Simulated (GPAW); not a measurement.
Planning a run of GPAW 26.7.0 on CdO (honeycomb monolayer). The input:

```python
import json
import numpy as np
from gpaw.mpi import world
from gpaw.response.g0w0 import G0W0

gw = G0W0('full.gpw',
    filename='gw',
    kpts=[0],
    bands=(7, 11),
    ecut=32,
    nbands=54,
    truncation='2D',
    integrate_gamma='sphere',
    q0_correction=False,
    frequencies={'type': 'nonlinear', 'domega0': 0.15, 'omega2': 15.0},
    eta=0.1,
    nblocksmax=True)
gw.calculate()
res = {mode: {k: v for k, v in r.items() if k != 'sigma_eskwn'}
       for mode, r in gw.all_results.items()}

if world.rank == 0:
    with open('result.json', 'w') as f:
        json.dump(res, f, default=lambda x: x.tolist())
```

```sh
mpirun -n 8 gpaw python run.py
```

The stored states that it reads are on a 9×9×1 mesh. The cell holds 2 atoms: 1 Cd and 1 O. Its edges and angles: a = 3.657 Å, b = 3.657 Å, c = 11.400 Å, α = 90.0°, β = 90.0°, γ = 120.0°. Vacuum lies along c.

**Question.** How long will it take on 8 MPI ranks of Arm Neoverse N1, shared host, and how much memory?

It took 71 s; on shared hardware allow 35 s to 2.4 min. Peak host memory was 2.5 GiB.

The screening grows as filled bands × empty bands × pairs of k points, times the square of the screening basis for the matrix.

[Paths, hosts, dates, memory and timing lines, banners, echoed tables and standing remarks are left out of the program output.]

[Logs are printed without paths, hosts, clocks, repeated set-up lines and the standing remarks that a program may print on its own settings, such as how far it seeks lower states.]

[Runs of the session that timed out or met a known fault of the program may be left out.]

[Hosts, paths, dates, database ids (printed as entryN), source tags and the programs' standing remarks are cut or masked in the printed files.]
